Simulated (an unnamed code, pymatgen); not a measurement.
# NbRhC₂: calculated diffraction lines

Space group R-3m (no. 166), a = 3.2252 Å, c = 13.6726 Å.

```
site  atom    x    y       z
  3b    Rh  2/3  1/3     5/6
  3a    Nb    0    0       0
  6c     C  1/3  2/3  0.9123
```

A made-up structure: cell and coordinates come from a PBEsol relaxation of a made-up starting structure.

Predict the lines for neutrons of λ = 1.5402 Å, 0° to 90° (all lines), with no thermal factor.

```
2θ (°)   d (Å)      I     hkl
19.456  4.5575    0.0     003
32.689  2.7365    0.5     101
34.656  2.5856    0.0     012
39.504  2.2788    0.0     006
41.717  2.1628  100.0     104
46.422  1.9540    1.1     015
57.052  1.6126   59.5     110
57.516  1.6007    0.2     107
60.918  1.5192    0.5     009
63.776  1.4578   49.1     018
67.326  1.3893    0.2     021
68.503  1.3683    0.0     202
71.611  1.3163    0.0     116
73.123  1.2928   41.6     024
76.514  1.2437    0.5     205
77.674  1.2280    0.0  1 0 10
85.047  1.1394   11.2  0 0 12
85.358  1.1360    0.1     027
85.398  1.1356    0.4  0 1 11
88.284  1.1058    2.0     119
```

The strongest lines are 104 at 41.72°, 110 at 57.05° and 018 at 63.78°. These are simulated lines (pymatgen; kinematic powder neutron diffraction, constant wavelength, bound coherent scattering lengths of natural elements, Lorentz factor 1/(sin² θ cos θ), nuclear scattering alone). In this Laue class inequivalent planes fall at the same angle; a line is named by one strong member, which may differ between radiations.

Intensity goes as |F|² × multiplicity × Lorentz factor, with F = Σ b exp(−B s²) × Σ exp 2πi(hx + ky + lz) over the elements, s = sin θ/λ (b in fm):

| hkl | s (Å⁻¹) | Rh: b·T × phase sum | Nb: b·T × phase sum | C: b·T × phase sum | abs F | m | L | I |
| --- | --- | --- | --- | --- | --- | --- | --- | --- |
| 104 | 0.231 | 5.88 × (3.00) | 7.05 × (3.00) | 6.65 × (5.96) | 78.4 | 6 | 8.4 | 100.0 |
| 015 | 0.256 | 5.88 × (-3.00) | 7.05 × (3.00) | 6.65 × (0.83) | 9.0 | 6 | 7.0 | 1.1 |
| 107 | 0.312 | 5.88 × (-3.00) | 7.05 × (3.00) | 6.65 × (-1.16) | 4.2 | 6 | 4.9 | 0.2 |

For 104, |F| is 100 % of what all atoms in phase would give; for 107 it is 5 %.

Measured cost of the runs behind these results (NbRhC2), all on 4 threads of Intel Xeon 6975P-C (Granite Rapids), shared host:

| program | run | level | atoms | k-mesh | cutoff | wall time |
| --- | --- | --- | --- | --- | --- | --- |
| pymatgen | neutron powder pattern | – | – | – | – | 0.96 s |
| unnamed code | cell relaxation | PBEsol | 4 | 10×10×10 | 420 eV | 6.6 s |

[Logs are printed without paths, hosts, clocks, repeated set-up lines and the standing remarks that a program may print on its own settings, such as how far it seeks lower states.]

[A formula made up here can match a known compound.]
